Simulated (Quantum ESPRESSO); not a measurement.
# Gd2CCl (R-3m): the C K absorption edge, part 2 of 4

What does one-electron theory with a core hole give for the C K edge of Gd2CCl (R-3m)?

Quantum ESPRESSO 7.5; X-ray absorption near-edge structure, plane-wave PAW PBEsol, one-electron final states by a Lanczos continued fraction.

So far. Step 2 (Ground state of the crystal): The mesh shows no gap, so the system is treated as a metal and the core electron is put at the Fermi level (neutral cell). Step 3 (Spectrum without a core hole, C atom 4): Main maxima below 24 eV (height): 4.2 eV (1.47), 7.2 eV (1.99), 10.7 eV (1.17), 12.3 eV (1.27), 14.3 eV (1.09) and 23.8 eV (1.04). A K edge sees empty p states on the absorber.

## 6. The atom with a core hole

Level of this step: all-electron atom with a core hole and its PAW potential, PBEsol, scalar-relativistic (Quantum ESPRESSO).

The final state has one core electron fewer, so a PAW data set is made for an atom with that hole.

File C.pbesol-n-kjpaw-1sch.ld1.in:

```
&input
   title='C', zed=6., rel=1, iswitch=3, dft='PBESOL',
   config='1s1 2s2 2p3'
/
&inputp
   file_pseudopw='C.pbesol-n-kjpaw-1sch.UPF', author='',
   lpaw=.true.,
   pseudotype=3,
   lloc=-1,
   rcloc=0.9,
   which_augfun='PSQ',
   rmatch_augfun_nc=.true.,
   nlcc=.true.,
   new_core_ps=.true.,
   rcore=0.7,
   tm=.true.,
   zval=5,
   lgipaw_reconstruction=.true., use_paw_as_gipaw=.true.
/
4
2S  1  0  2.00  0.00  1.00  1.20  0.0
2S  1  0  0.00  3.00  1.00  1.20  0.0
2P  2  1  3.00  0.00  0.90  1.40  0.0
2P  2  1  0.00  0.05  0.90  1.40  0.0
```

Launch:

```
ld1.x < C.pbesol-n-kjpaw-1sch.ld1.in > C.pbesol-n-kjpaw-1sch.ld1.out
```

What it wrote:

```text
     [... banner and references ...]
PAW data will be used for GIPAW calculation
     --------------------------- All-electron run ----------------------------

     C
     scalar relativistic calculation

     atomic number is  6.00
     dft =PBESOL   lsd =0 sic =0 latt =0  beta=0.20 tr2=1.0E-14
     Exchange-correlation= PBESOL
                           (   1   4  10   8   0   0   0)
     mesh =1073 r(mesh) = 100.30751 a.u. xmin = -7.00 dx = 0.01250
     1 Ry =  13.60569312 eV, c = 137.03599908

     n l     nl                  e(Ry)          e(Ha)          e(eV)
     1 0     1S 1( 1.00)       -23.3437       -11.6718      -317.6071
     2 0     2S 1( 2.00)        -1.1861        -0.5930       -16.1374
     2 1     2P 1( 3.00)        -0.5568        -0.2784        -7.5760

     final scf error:  8.0E-15 reached in  35 iterations

     Etot =     -53.964556 Ry,     -26.982278 Ha,    -734.225185 eV

     Ekin =      53.689746 Ry,      26.844873 Ha,     730.486214 eV
     Encl =    -128.959972 Ry,     -64.479986 Ha,   -1754.589802 eV
     Eh   =      28.790540 Ry,      14.395270 Ha,     391.715256 eV
     Exc  =      -7.484871 Ry,      -3.742435 Ha,    -101.836854 eV

     normalization and overlap integrals

     s(1S/1S) =  1.000000  <r> =   0.2581  <r2> =    0.0897  r(max) =   0.1688
     s(1S/2S) = -0.000135
     s(2S/2S) =  1.000000  <r> =   1.4222  <r2> =    2.4534  r(max) =   1.1005
     s(2P/2P) =  1.000000  <r> =   1.4634  <r2> =    2.8107  r(max) =   0.9712

     ------------------------ End of All-electron run ------------------------

     --------------------- Generating PAW atomic setup --------------------

      Generating local potential from pseudized AE potential:
      Matching radius rcloc =   0.9000

[...]
(   1   4  10   8   0   0   0)
     mesh =1073 r(mesh) = 100.30751 a.u. xmin = -7.00 dx = 0.01250
     1 Ry =  13.60569312 eV, c = 137.03599908

     n l     nl                  e(Ry)          e(Ha)          e(eV)
[...]
final scf error:  8.0E-15 reached in  35 iterations

     Etot =     -53.964556 Ry,     -26.982278 Ha,    -734.225185 eV

     Ekin =      53.689746 Ry,      26.844873 Ha,     730.486214 eV
     Encl =    -128.959972 Ry,     -64.479986 Ha,   -1754.589802 eV
     Eh   =      28.790540 Ry,      14.395270 Ha,     391.715256 eV
     Exc  =      -7.484871 Ry,      -3.742435 Ha,    -101.836854 eV

     normalization and overlap integrals

     s(1S/1S) =  1.000000  <r> =   0.2581  <r2> =    0.0897  r(max) =   0.1688
     s(1S/2S) = -0.000135
     s(2S/2S) =  1.000000  <r> =   1.4222  <r2> =    2.4534  r(max) =   1.1005
     s(2P/2P) =  1.000000  <r> =   1.4634  <r2> =    2.8107  r(max) =   0.9712

     ------------------------ End of All-electron run ------------------------

     ---------------------- Testing the pseudopotential ----------------------

     C
     scalar relativistic calculation

     atomic number is  6.00   valence charge is  5.00
     dft = SLA  PW   PSX  PSC   lsd =0 sic =0 latt =0  beta=0.20 tr2=1.0E-14
     mesh =1073 r(mesh) = 100.30751 xmin = -7.00 dx = 0.01250

     n l     nl             e AE (Ry)        e PS (Ry)    De AE-PS (Ry)
     1 0     2S   1( 2.00)       -1.18607       -1.18608        0.00001
     2 1     2P   1( 3.00)       -0.55682       -0.55683        0.00001

     eps = 5.1E-15  iter =  4

     Etot =     -53.964556 Ry,     -26.982278 Ha,    -734.225185 eV
     Etotps =   -21.622315 Ry,     -10.811157 Ha,    -294.186576 eV

     Ekin =      19.218264 Ry,       9.609132 Ha,     261.477802 eV
     Encl =     -49.292312 Ry,     -24.646156 Ha,    -670.656067 eV
     Ehrt =      15.936602 Ry,       7.968301 Ha,     216.828511 eV
     Ecxc =      -7.484868 Ry,      -3.742434 Ha,    -101.836823 eV
     (Ecc =      -0.321262 Ry,      -0.160631 Ha,      -4.370986 eV)

     ---------------------- End of pseudopotential test ----------------------
```

Elapsed: 1.5 s, on 1 MPI rank of AMD EPYC 7R43, shared host; peak memory 0.12 GiB.

Removing the core electron and adding it to the valence shell costs the free atom 288.7 eV.

## 7. Supercell with XCH, C atom 4

The holes are 6.4 Å apart. The excited electron is kept in the cell, where it fills the lowest empty states and screens the hole.

File scf.in:

```
&control
   calculation='scf', prefix='x', pseudo_dir='../pp', outdir='tmp', tprnfor=.true.
/
&system
   ibrav=0, nat=12, ntyp=4, nbnd=62
   ecutwfc=45, ecutrho=360
   occupations='smearing', smearing='mv', degauss=0.015
/
&electrons
   conv_thr=1.2e-07, electron_maxstep=120
   mixing_beta=0.5
/
ATOMIC_SPECIES
Gd 1.0 Gd.pbesol-spdn-kjpaw.UPF
Cl 1.0 Cl.pbesol-nl-kjpaw.UPF
C0 1.0 C.pbesol-n-kjpaw-1sch.UPF
C 1.0 C.pbesol-n-kjpaw.UPF
CELL_PARAMETERS angstrom
  0.00000000 6.40350975 0.00000000
  5.54560211 3.20175487 0.00000000
  -1.84853404 -1.06725162 -6.85772078
ATOMIC_POSITIONS crystal
Gd   0.00000000 0.77051407 0.31154221
Gd   0.33333333 0.10384740 0.31154221
Gd   0.66666667 0.43718074 0.31154221
Gd   0.00000000 0.22948593 0.68845779
Gd   0.33333333 0.56281926 0.68845779
Gd   0.66666667 0.89615260 0.68845779
Cl   0.00000000 0.00000000 0.00000000
Cl   0.33333333 0.33333333 0.00000000
Cl   0.66666667 0.66666667 0.00000000
C0   0.00000000 0.50000000 0.50000000
C    0.33333333 0.83333333 0.50000000
C    0.66666667 0.16666667 0.50000000
K_POINTS automatic
5 5 4 0 0 0
```

Launch:

```
OMP_NUM_THREADS=1 mpirun --oversubscribe --bind-to none -np 4 pw.x -nk 4 -in scf.in > scf.out
```

What it wrote:

```text
     [... banner and references ...]
[banner, memory and clock lines left out]
using ibrav=0 with symmetry is DISCOURAGED, use correct ibrav instead

     G-vector sticks info

     bravais-lattice index     =            0
     lattice parameter (alat)  =      12.1009  a.u.
     unit-cell volume          =    1643.3996 (a.u.)^3
     number of atoms/cell      =           12
     number of atomic types    =            4
     number of electrons       =       100.00
     number of Kohn-Sham states=           62
     kinetic-energy cutoff     =      45.0000  Ry
     charge density cutoff     =     360.0000  Ry
     scf convergence threshold =      1.2E-07
     mixing beta               =       0.5000
     number of iterations used =            8  plain     mixing
     Exchange-correlation= SLA  PW   PSX  PSC
                           (   1   4  10   8   0   0   0)

     celldm(1)=  12.100880  celldm(2)=   0.000000  celldm(3)=   0.000000
     celldm(4)=   0.000000  celldm(5)=   0.000000  celldm(6)=   0.000000

     crystal axes: (cart. coord. in units of alat)
               a(1) = (   0.000000   1.000000   0.000000 )
               a(2) = (   0.866025   0.500000   0.000000 )
               a(3) = (  -0.288675  -0.166667  -1.070932 )

     reciprocal axes: (cart. coord. in units 2 pi/alat)
               b(1) = ( -0.577350  1.000000  0.000000 )
               b(2) = (  1.154701  0.000000 -0.311255 )
               b(3) = (  0.000000  0.000000 -0.933766 )

     PseudoPot. #1 for Gd:     Pseudo is Projector augmented-wave + core cor, Zval = 11.0

     PseudoPot. #2 for Cl:     Pseudo is Projector augmented-wave + core cor, Zval =  7.0

[...]
End of self-consistent calculation

          k = 0.0000 0.0000 0.0000 (  8369 PWs)   bands (ev):

   -32.4903 -32.4119 -32.4098 -32.4059 -32.4056 -32.4045 -10.7931 -10.5180
   -10.5166 -10.4912 -10.4831 -10.4555 -10.4541 -10.1638 -10.1155 -10.0594
   -10.0314 -10.0221  -9.9980  -9.9743  -9.9529  -9.9516  -9.8496  -9.8495
    -6.5182  -6.2066  -6.2065   0.4946   2.5695   2.8982   4.3655   4.6155
     4.6182   4.6349   4.6417   4.8757   4.8806   6.0396   6.0397   7.8972
     8.0710   8.0952   9.2399   9.3468   9.3749   9.6222   9.6295  10.0078
    12.2293  12.4137  12.4162  12.5045  12.5269  12.6136  12.8564  12.8577
    13.2209  13.5163  13.7161  13.9708  14.2368  14.2370

     [... bands of 32 further k-points ...]

     the Fermi energy is    11.7167 ev

!    total energy              =   -3589.46933758 Ry
     total all-electron energy =   -138182.081223 Ry
     estimated scf accuracy    <       0.00000004 Ry
     smearing contrib. (-TS)   =       0.00022031 Ry
     internal energy E=F+TS    =   -3589.46955790 Ry

     The total energy is F=E-TS. E is the sum of the following terms:
     one-electron contribution =     -61.63384535 Ry
     hartree contribution      =      85.11105816 Ry
     xc contribution           =    -409.82900477 Ry
     ewald contribution        =    -481.45750892 Ry
     one-center paw contrib.   =   -2721.66025702 Ry

     convergence has been achieved in  16 iterations

     Forces acting on atoms (cartesian axes, Ry/au):

     atom    1 type  1   force =    -0.00538277   -0.00310774   -0.01347968
     atom    2 type  1   force =     0.00542998   -0.00317058   -0.01303800
     atom    3 type  1   force =    -0.00003081    0.00628779   -0.01303800
[...]
atom   11 type  4   force =     0.00008787   -0.00015220   -0.00000000
     atom   12 type  4   force =    -0.00008787    0.00015220    0.00000000

     Total force =     0.035841     Total SCF correction =     0.000683

     XML data file, charge density, pseudopotentials, collected wavefunctions
```

Run time: 2.9 min. Hardware: 4 MPI ranks; peak memory 0.42 GiB.

Energy with the hole: -1880062.992 eV, cores included.

[end of part 2 of 4]

[Banner, clock and machine lines of the logs are left out without a mark of their own.]

[Logs are printed without paths, hosts, clocks, repeated set-up lines and the standing remarks that a program may print on its own settings, such as how far it seeks lower states.]

[Hosts, paths, dates, database ids (printed as entryN), source tags and the programs' standing remarks are cut or masked in the printed files.]

[Lists of maxima count a maximum above −3 eV only where it reaches 4 % of the highest in the window and stands out from its surroundings by 2 % of it (1.5 % where it reaches 55 %); shoulders and weaker maxima are passed over, and of the rest the first, up to two pre-edge ones and the few strongest are named.]
